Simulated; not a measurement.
Computed results, one entry a study.

**HfTa2 in the C11b ordering: electron–phonon coupling and resistivity**

The structure is tetragonal, space group I4/mmm (No. 139). The conventional cell has a = 3.342 Å, b = 3.342 Å, c = 10.154 Å, α = 90.00°, β = 90.00°, γ = 90.00°. Hf has 10 Ta at 2.99 to 3.25 Å and 4 Hf at 3.34 Å nearest. Nearest to Ta lie 4 Ta at 2.76 Å and 5 Hf at 2.99 to 3.25 Å. Farther neighbours are not listed.

```xyz
3
Lattice="3.3423 0.0000 0.0000 0.0000 3.3423 0.0000 1.6712 1.6712 5.0768" Properties=species:S:1:pos:R:3 pbc="T T T"
Hf    0.0000    0.0000    0.0000
Ta    3.3423    3.3423    3.2481
Ta    1.6712    1.6712    1.8286
```

- method: DFT PBEsol, scalar-relativistic, plane waves, PAW
- program: unnamed code
- settings of one run: cutoff 420 eV, 9×9×9 k-mesh, Methfessel-Paxton occupations, smearing width 0.2 eV, 12×12×12 scattering mesh, 3×3×3 q-mesh
- cost: 11 runs, 43 min in all on 4 threads of Arm Neoverse V1, shared host (the runs of this entry)
- notes: The structure was built from a prototype and need not be the compound’s stable phase. The program’s warnings: phonon interpolation lacks quadrupole term. The resistivity is not converged: the component that moves most changes by 53 % between the two finest meshes at 300 K. No spin–orbit coupling, which matters for Hf and Ta. The structure is a hand-built model. At 800 K the mean free path from ρℓ/ρ falls to about 0.64 nm in the direction where it is shortest, a few atomic spacings, where real metals begin to saturate below the Boltzmann values. In the run quoted no mode is imaginary at the wavevectors of the 3×3×3 mesh; wavevectors off that mesh are interpolated. Only scattering by harmonic phonons counts; impurities, grain boundaries and thermal expansion are left out. The structure was built by hand as an ordered model, and its stability against other phases was not tested.
- run: PBEsol, q 3×3×3, k 9×9×9, scattering 12×12×12
- coupling constant λ: 1.12
- log mean phonon energy ħω_log: 11.0 meV
- states at the Fermi level: 1.90 states/eV/spin/cell
- resistivity at 300 K: 30.0, 30.0, 53.8 μΩ cm (xx, yy, zz)
- Drude plasma energy: 6.44, 6.44, 4.8 eV (xx, yy, zz)
- resistivity times mean free path: 5.72, 5.72, 9.49 × 10⁻¹⁶ Ω m² (xx, yy, zz)
- Hall coefficient at 300 K: 14, 14, 7.2 (field along x, y, z) × 10⁻¹¹ m³/C
- change between its two finest scattering meshes: λ 4 %, resistivity at 300 K 53 %
- time of that run: 22 min

On the last rung that gave a resistivity at the base settings (q 3×3×3, k 9×9×9, scattering 12×12×12), HfTa2 in the C11b ordering has λ = 1.1 and a phonon-limited resistivity of 38.0 μΩ cm at 300 K.

[Logs are printed without paths, hosts, clocks, repeated set-up lines and the standing remarks that a program may print on its own settings, such as how far it seeks lower states.]

[Hosts, paths, dates, database ids (printed as entryN), source tags and the programs' standing remarks are cut or masked in the printed files.]
